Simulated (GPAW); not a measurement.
## Screening of a field by 1T-TaSe2 monolayer

Aim: the dipole that a field along the normal induces in 1T-TaSe2 monolayer.

Program: GPAW 26.7.0. Level of theory: GPAW, PAW setups; layer in a repeated cell with vacuum, relaxation of atoms and in-plane cell, in the first sound run; inputs show where later runs differ. Results are calculated unless marked as measured.

Most raw output is cut from this account.

## 1. Set-up

The cell holds 3 atoms: 2 Se and 1 Ta. Cell: a = 3.470 Å, b = 3.470 Å, c = 19.768 Å, α = 90.0°, β = 90.0°, γ = 120.0°. Vacuum lies along c.

## 2. Relaxation

The atoms are relaxed first, since the surface dipole, and with it the work function, follows the positions of the outer layers.

run.py

```python
import json
import numpy as np
from ase import Atoms
from ase.filters import FrechetCellFilter
from ase.optimize import BFGS
from gpaw import GPAW, PW

slab = Atoms(
    ['Se', 'Ta', 'Se'],
    positions=[
        [1.73500, 1.00170, 8.00000],
        [0.00000, 0.00000, 9.88384],
        [-0.00000, 2.00341, 11.76769]],
    cell=[[3.47, 0.0, 0.0], [-1.735, 3.00511, 0.0], [0.0, 0.0, 19.7677]],
    pbc=[True, True, True])

slab.calc = GPAW(mode=PW(600), xc='PBE', kpts={'size': (9, 9, 1), 'gamma': True},
                 occupations={'name': 'fermi-dirac', 'width': 0.05}, nbands='160%',
                 convergence={'density': 1e-05}, maxiter=200,
                 symmetry={'tolerance': 1e-3}, txt='slab.txt')
result = {}
# The in-plane cell is free; stress needs a cell that repeats along all three vectors
path = []
opt = BFGS(FrechetCellFilter(slab, mask=[1, 1, 0, 0, 0, 1]), maxstep=0.2)
opt.attach(lambda: path.append((slab.get_potential_energy(), slab.positions.tolist(), slab.get_forces().tolist())))
result['relaxed'] = bool(opt.run(fmax=0.02, steps=45))
result['path'] = path
result['cell'] = slab.cell.tolist()
print('in-plane lattice', slab.cell.cellpar().round(4)[[0, 1, 5]])
energy = slab.get_potential_energy()
fermi = slab.calc.get_fermi_level()
v = slab.calc.get_electrostatic_potential().mean((0, 1)) - fermi
n = slab.calc.get_pseudo_density().mean((0, 1))
L = slab.cell[2, 2]
z = np.arange(len(v)) * L / len(v)
low, high = slab.positions[:, 2].min(), slab.positions[:, 2].max()
below, above = np.interp([low - 5.8, high + 5.8], z, v)
slopes = [np.interp(x, z, np.gradient(v, z)) for x in (low - 5.8, high + 5.8)]
eps = np.array([[slab.calc.get_eigenvalues(k, s) for k in range(len(slab.calc.get_ibz_k_points()))]
                for s in range(slab.calc.get_number_of_spins())]) - fermi
top, bottom = eps[eps < 0].max(), eps[eps > 0].min()
dipole = slab.get_dipole_moment()[2]
print(f'energy {energy:.4f} eV, Fermi level {fermi:.4f} eV, dipole {dipole:.5f} e A')
print(f'potential 5.8 A off the faces, from the Fermi level: lower {below:.4f} eV, upper {above:.4f} eV')
print(f'slope of the potential there: lower {slopes[0]:.5f}, upper {slopes[1]:.5f} eV/A')
print(f'nearest levels on the mesh: {top:.4f} and {bottom:.4f} eV')
print('magnetic moment', round(slab.get_magnetic_moment(), 3))
result.update(energy=energy, fermi=fermi, dipole=dipole, below=below, above=above, slopes=slopes, edges=[top, bottom],
              z=z.tolist(), v=v.tolist(), n=n.tolist(), positions=slab.positions.tolist(),
              forces=slab.get_forces(apply_constraint=False).tolist(), moments=slab.get_magnetic_moments().tolist())
json.dump(result, open('result.json', 'w'))
```

On the command line:

```bash
OMP_NUM_THREADS=1 OPENBLAS_NUM_THREADS=1 python run.py
```

Run time: 2.9 min. Hardware: 1 thread of Arm Neoverse V2, shared host; peak memory 0.32 GiB.

Numbers from this step:

| Item | Value |
| --- | --- |
| dipole along the normal | -1.43e-5 e·Å |
| levels nearest the Fermi level on the mesh | -0.09129, 0.02603 eV from the Fermi level |

The electrostatic potential energy of an electron (without an applied field's), less the Fermi level, planar mean by z:

z (Å), electrostatic potential energy of an electron (without an applied field's), less the Fermi level, planar mean (eV) and a bar from the least value:
```
      0.0        4.7 ##############################
      0.5        4.7 ##############################
      1.0        4.7 ##############################
      1.5        4.7 ##############################
      2.0        4.7 ##############################
      2.5        4.7 ##############################
      3.0        4.7 ##############################
      3.5        4.7 ##############################
      4.0        4.7 ##############################
      4.5        4.7 ##############################
      5.0        4.7 ##############################
      5.5        4.7 ##############################
      6.0        4.7 ##############################
      6.5        4.5 ##############################
      7.0        3.6 ############################
      7.5       -0.5 #######################
      8.0      -13.5 ######
      8.5      -13.4 #######
      9.0       -5.6 #################
      9.5      -13.3 #######
     10.0      -18.5 
     10.5       -8.2 #############
     11.0       -7.2 ###############
     11.5      -17.8 #
     12.0       -6.2 ################
     12.5        2.1 ###########################
     13.0        4.2 #############################
     13.5        4.6 ##############################
     14.0        4.7 ##############################
     14.5        4.7 ##############################
     15.0        4.7 ##############################
     15.5        4.7 ##############################
     16.0        4.7 ##############################
     16.5        4.7 ##############################
     17.0        4.7 ##############################
     17.5        4.7 ##############################
     18.0        4.7 ##############################
     18.5        4.7 ##############################
     19.0        4.7 ##############################
     19.5        4.7 ##############################
```

Pseudo valence density, planar mean against z:

z (Å), pseudo valence density, planar mean (e/Å³) and a bar from the least value:
```
     0.00       0.00 
     0.53       0.00 
     1.06       0.00 
     1.59       0.00 
     2.12       0.00 
     2.65       0.00 
     3.18       0.00 
     3.71       0.00 
     4.24       0.00 
     4.77       0.00 
     5.29       0.00 
     5.82       0.00 
     6.35       0.01 
     6.88       0.04 #
     7.41       0.18 ######
     7.94       0.33 ##########
     8.47       0.36 ###########
     9.00       0.40 ############
     9.53       0.73 ######################
    10.06       0.98 ##############################
    10.59       0.42 #############
    11.12       0.43 #############
    11.65       0.23 #######
    12.18       0.27 ########
    12.71       0.07 ##
    13.24       0.01 
    13.77       0.00 
    14.30       0.00 
    14.83       0.00 
    15.36       0.00 
    15.88       0.00 
    16.41       0.00 
    16.94       0.00 
    17.47       0.00 
    18.00       0.00 
    18.53       0.00 
    19.06       0.00 
    19.59       0.00
```

The relaxation lowered the energy of the cell by 0.532 eV (energies extrapolated to zero smearing; the optimiser's log prints free energies). The largest force left on a free atom is 0.017 eV/Å.

## 3. Plane waves, PBE

With the geometry fixed, the planar mean of the potential gives the vacuum level on each side.

This step: GPAW, PAW setups; slab in vacuum (GPAW 26.7.0).

The cell differs from the one that the last finished run ended in (c 19.768 → 19.305 Å).

run.py, as its differences from that of step 2:

```diff
@@ -3,4 +3,2 @@
 from ase import Atoms
-from ase.filters import FrechetCellFilter
-from ase.optimize import BFGS
 from gpaw import GPAW, PW
@@ -10,21 +8,14 @@
     positions=[
-        [1.73500, 1.00170, 8.00000],
-        [0.00000, 0.00000, 9.88384],
-        [-0.00000, 2.00341, 11.76769]],
-    cell=[[3.47, 0.0, 0.0], [-1.735, 3.00511, 0.0], [0.0, 0.0, 19.7677]],
-    pbc=[True, True, True])
+        [1.75202, 1.01153, 8.00000],
+        [0.00000, -0.00000, 9.65242],
+        [-0.00000, 2.02306, 11.30485]],
+    cell=[[3.50404, -0.0, 0.0], [-1.75202, 3.03459, 0.0], [0.0, 0.0, 19.3049]],
+    pbc=[True, True, False])
 
-slab.calc = GPAW(mode=PW(600), xc='PBE', kpts={'size': (9, 9, 1), 'gamma': True},
+slab.calc = GPAW(mode=PW(400), xc='PBE', kpts={'size': (9, 9, 1), 'gamma': True},
                  occupations={'name': 'fermi-dirac', 'width': 0.05}, nbands='160%',
                  convergence={'density': 1e-05}, maxiter=200,
+                 poissonsolver={'dipolelayer': 'xy'},
                  symmetry={'tolerance': 1e-3}, txt='slab.txt')
 result = {}
-# The in-plane cell is free; stress needs a cell that repeats along all three vectors
-path = []
-opt = BFGS(FrechetCellFilter(slab, mask=[1, 1, 0, 0, 0, 1]), maxstep=0.2)
-opt.attach(lambda: path.append((slab.get_potential_energy(), slab.positions.tolist(), slab.get_forces().tolist())))
-result['relaxed'] = bool(opt.run(fmax=0.02, steps=45))
-result['path'] = path
-result['cell'] = slab.cell.tolist()
-print('in-plane lattice', slab.cell.cellpar().round(4)[[0, 1, 5]])
 energy = slab.get_potential_energy()
```

Run time: 19 s. Hardware: 1 thread; peak memory 0.19 GiB.

This step gave:

- dipole along the normal: -4.56e-4 e·Å
- levels nearest the Fermi level on the mesh: -0.09163, 0.02605 eV from the Fermi level
- upper work function: 4.738 eV
- lower work function: 4.728 eV

Table of electrostatic potential energy of an electron (without an applied field's), less the Fermi level, planar mean by z:

z (Å), electrostatic potential energy of an electron (without an applied field's), less the Fermi level, planar mean (eV) and a bar from the least value:
```
        0        4.7 ##############################
        1        4.7 ##############################
        2        4.7 ##############################
        3        4.7 ##############################
        4        4.7 ##############################
        5        4.7 ##############################
        6        4.6 ##############################
        7        2.4 ###########################
        8      -17.8 
        9       -7.6 ##############
       10      -14.2 #####
       11      -12.4 #######
       12       -1.1 ######################
       13        4.5 ##############################
       14        4.7 ##############################
       15        4.7 ##############################
       16        4.7 ##############################
       17        4.7 ##############################
       18        4.7 ##############################
       19        4.7 ##############################
```

The pseudo valence density, planar mean by z:

```tsv
z (Å)	pseudo valence density, planar mean (e/Å³)
0.00	0
0.43	0
1.07	0
1.50	0
2.14	0
2.57	0
3.00	0
3.65	5.4e-6
4.08	1.8e-5
4.72	1.2e-4
5.15	4.3e-4
5.58	0.00156
6.22	0.0112
6.65	0.0416
7.29	0.234
7.72	0.325
8.15	0.284
8.79	0.399
9.22	0.632
9.87	0.932
10.30	0.448
10.94	0.418
11.37	0.208
11.80	0.329
12.44	0.0781
12.87	0.0217
13.51	0.00299
13.94	8.2e-4
14.37	2.3e-4
15.01	3.4e-5
15.44	9.9e-6
16.09	1.8e-6
16.52	0
16.95	0
17.59	0
18.02	0
18.66	0
19.09	0
```

The potential is flat to 1.4e-5 eV/Å where it is read, so the vacuum is wide enough.

## 4. Field on

A uniform field along the normal polarises the slab; the atoms stay fixed, so this is the electronic response alone.

run.py, as its differences from that of step 3:

```diff
@@ -4,2 +4,3 @@
 from gpaw import GPAW, PW
+from gpaw.external import ConstantElectricField
 
@@ -18,2 +19,3 @@
                  poissonsolver={'dipolelayer': 'xy'},
+                 external=ConstantElectricField(-0.2, [0, 0, 1]),
                  symmetry={'tolerance': 1e-3}, txt='slab.txt')
```

Run time: 78 s. Hardware: 1 thread; peak memory 0.25 GiB.

Numbers from this step:

```
dipole along the normal                                         : -0.06431 e·Å
levels nearest the Fermi level on the mesh                      : -0.09166, 0.02603 eV from the Fermi level
potential below the slab, the applied field's own ramp left out : 4.188 eV from the Fermi level
potential above the slab, the applied field's own ramp left out : 5.283 eV from the Fermi level
```

Table of electrostatic potential energy of an electron (without an applied field's), less the Fermi level, planar mean by z:

```tsv
z (Å)	electrostatic potential energy of an electron (without an applied field's), less the Fermi level, planar mean (eV)
0.0	4.74
0.5	4.19
1.0	4.19
1.5	4.19
2.0	4.19
2.5	4.19
3.0	4.19
3.5	4.19
4.0	4.19
4.5	4.19
5.0	4.18
5.5	4.17
6.0	4.08
6.5	3.70
7.0	1.89
7.5	-5.59
8.0	-18.1
8.5	-8.08
9.0	-7.76
9.5	-18.0
10.0	-14.1
10.5	-5.52
11.0	-12.2
11.5	-14.2
12.0	-0.618
12.5	3.92
13.0	4.98
13.5	5.21
14.0	5.27
14.5	5.28
15.0	5.28
15.5	5.28
16.0	5.28
16.5	5.28
17.0	5.28
17.5	5.28
18.0	5.28
18.5	5.28
19.0	5.17
```

The dipole is now -0.0643 e Å, against -4.6e-4 in the run without a field.

## 5. Field on

run.py, as its differences from that of step 4:

```diff
@@ -19,3 +19,3 @@
                  poissonsolver={'dipolelayer': 'xy'},
-                 external=ConstantElectricField(-0.2, [0, 0, 1]),
+                 external=ConstantElectricField(-0.1, [0, 0, 1]),
                  symmetry={'tolerance': 1e-3}, txt='slab.txt')
```

Elapsed: 76 s, on 1 thread; peak memory 0.25 GiB.

This step gave:

```
dipole along the normal                                         : -0.03215 e·Å
levels nearest the Fermi level on the mesh                      : -0.09164, 0.02605 eV from the Fermi level
potential below the slab, the applied field's own ramp left out : 4.460 eV from the Fermi level
potential above the slab, the applied field's own ramp left out : 5.007 eV from the Fermi level
```

The electrostatic potential energy of an electron (without an applied field's), less the Fermi level, planar mean by z:

```tsv
z (Å)	electrostatic potential energy of an electron (without an applied field's), less the Fermi level, planar mean (eV)
0	4.73
1	4.46
2	4.46
3	4.46
4	4.46
5	4.45
6	4.35
7	2.13
8	-17.9
9	-7.70
10	-14.1
11	-12.3
12	-0.838
13	4.71
14	4.99
15	5.01
16	5.01
17	5.01
18	5.01
19	4.95
```

The dipole is now -0.0322 e Å, against -4.6e-4 in the run without a field.

## 6. In a field

run.py, as its differences from that of step 5:

```diff
@@ -19,3 +19,3 @@
                  poissonsolver={'dipolelayer': 'xy'},
-                 external=ConstantElectricField(-0.1, [0, 0, 1]),
+                 external=ConstantElectricField(-0.05, [0, 0, 1]),
                  symmetry={'tolerance': 1e-3}, txt='slab.txt')
```

Run time: 76 s. Hardware: 1 thread; peak memory 0.25 GiB.

## 7. Field on

run.py, as its differences from that of step 6:

```diff
@@ -19,3 +19,3 @@
                  poissonsolver={'dipolelayer': 'xy'},
-                 external=ConstantElectricField(-0.05, [0, 0, 1]),
+                 external=ConstantElectricField(0.05, [0, 0, 1]),
                  symmetry={'tolerance': 1e-3}, txt='slab.txt')
```

The job ended after 75 s (1 thread; peak memory 0.25 GiB).

## 8. Field on

run.py, as its differences from that of step 7:

```diff
@@ -19,3 +19,3 @@
                  poissonsolver={'dipolelayer': 'xy'},
-                 external=ConstantElectricField(0.05, [0, 0, 1]),
+                 external=ConstantElectricField(0.1, [0, 0, 1]),
                  symmetry={'tolerance': 1e-3}, txt='slab.txt')
```

It took 75 s on 1 thread; peak memory 0.25 GiB.

The dipole is now 0.0322 e Å, against -4.6e-4 in the run without a field.

## 9. Field on

run.py, as its differences from that of step 8:

```diff
@@ -19,3 +19,3 @@
                  poissonsolver={'dipolelayer': 'xy'},
-                 external=ConstantElectricField(0.1, [0, 0, 1]),
+                 external=ConstantElectricField(0.2, [0, 0, 1]),
                  symmetry={'tolerance': 1e-3}, txt='slab.txt')
```

Elapsed: 79 s, on 1 thread; peak memory 0.25 GiB.

The dipole is now 0.0643 e Å, against -4.6e-4 in the run without a field.

## 10. Field on

run.py, as its differences from that of step 9:

```diff
@@ -19,3 +19,3 @@
                  poissonsolver={'dipolelayer': 'xy'},
-                 external=ConstantElectricField(0.2, [0, 0, 1]),
+                 external=ConstantElectricField(0.3, [0, 0, 1]),
                  symmetry={'tolerance': 1e-3}, txt='slab.txt')
```

The job ended after 78 s (1 thread; peak memory 0.25 GiB).

The electrostatic potential energy of an electron (without an applied field's), less the Fermi level, planar mean by z:

```tsv
z (Å)	electrostatic potential energy of an electron (without an applied field's), less the Fermi level, planar mean (eV)
0	4.74
1	5.56
2	5.56
3	5.56
4	5.56
5	5.55
6	5.43
7	3.08
8	-17.3
9	-7.45
10	-14.3
11	-12.8
12	-1.71
13	3.66
14	3.91
15	3.92
16	3.92
17	3.92
18	3.92
19	4.08
```

The dipole is now 0.0965 e Å, against -4.6e-4 in the run without a field.

## 11. The series

The members are put on one axis.

This step: induced dipole against applied field (GPAW 26.7.0).

Dipole along the normal against field:

```tsv
field (V/Å)	dipole along the normal (e·Å)
-0.200	-0.0643
-0.100	-0.0322
-0.050	-0.0161
0.000	-4.6e-4
0.050	0.0161
0.100	0.0322
0.200	0.0643
0.300	0.0965
```

## 12. A changed run

One more run, with changed settings.

This step: GPAW, PAW setups; slab in vacuum (GPAW 26.7.0).

run.py, as its differences from that of step 10:

```diff
@@ -4,3 +4,2 @@
 from gpaw import GPAW, PW
-from gpaw.external import ConstantElectricField
 
@@ -15,7 +14,6 @@
 
-slab.calc = GPAW(mode=PW(400), xc='PBE', kpts={'size': (9, 9, 1), 'gamma': True},
+slab.calc = GPAW(mode=PW(140), xc='PBE', kpts={'size': (9, 9, 1), 'gamma': True},
                  occupations={'name': 'fermi-dirac', 'width': 0.05}, nbands='160%',
-                 convergence={'density': 1e-05}, maxiter=200,
+                 convergence={'density': 1e-05}, maxiter=75,
                  poissonsolver={'dipolelayer': 'xy'},
-                 external=ConstantElectricField(0.3, [0, 0, 1]),
                  symmetry={'tolerance': 1e-3}, txt='slab.txt')
```

Wall time 3.9 s (1 thread); peak memory 0.13 GiB.

The run finished. A setting was moved off its sound value on purpose, so it serves as a test and not as the result.

The fault put into the input: a cutoff far too low (ecut = 140).

The two runs compared:

```tsv
quantity	this run	sound run	difference
upper work function (eV)	4.7604	4.7376	0.0228
lower work function (eV)	4.7504	4.7276	0.0228
```

## 13. Results

```json
{
  "work function, upper and lower face": "4.738 and 4.728 eV",
  "dipole along the normal": "-4.6e-4 e Å",
  "induced dipole per field": "0.322 e Å per V/Å",
  "out-of-plane polarisability per area, α/(ε0 A)": "5.47 Å"
}
```

The field induces 0.322 e Å per V/Å, a polarisable thickness α/(ε0 A) of 5.47 Å beside 3.30 Å between the outermost nuclei. A perfect conductor would give the distance between its two image planes; a dielectric of thickness t gives t(1 - 1/ε). The induced dipole is linear in the field over this range. The small printed dipole stands for a step of 7.8 meV from the lower to the upper face, and the probes find 9.9 meV; values this small are near the numerical noise of both. The cell holds an odd number of electrons, so without spin polarisation it must come out metallic and without a moment, whatever its true state. The layer's cell and atoms come from the relaxation; spin-orbit coupling and temperature are left out.

[Logs are printed without paths, hosts, clocks, repeated set-up lines and the standing remarks that a program may print on its own settings, such as how far it seeks lower states.]

[Hosts, paths, dates, database ids (printed as entryN), source tags and the programs' standing remarks are cut or masked in the printed files.]
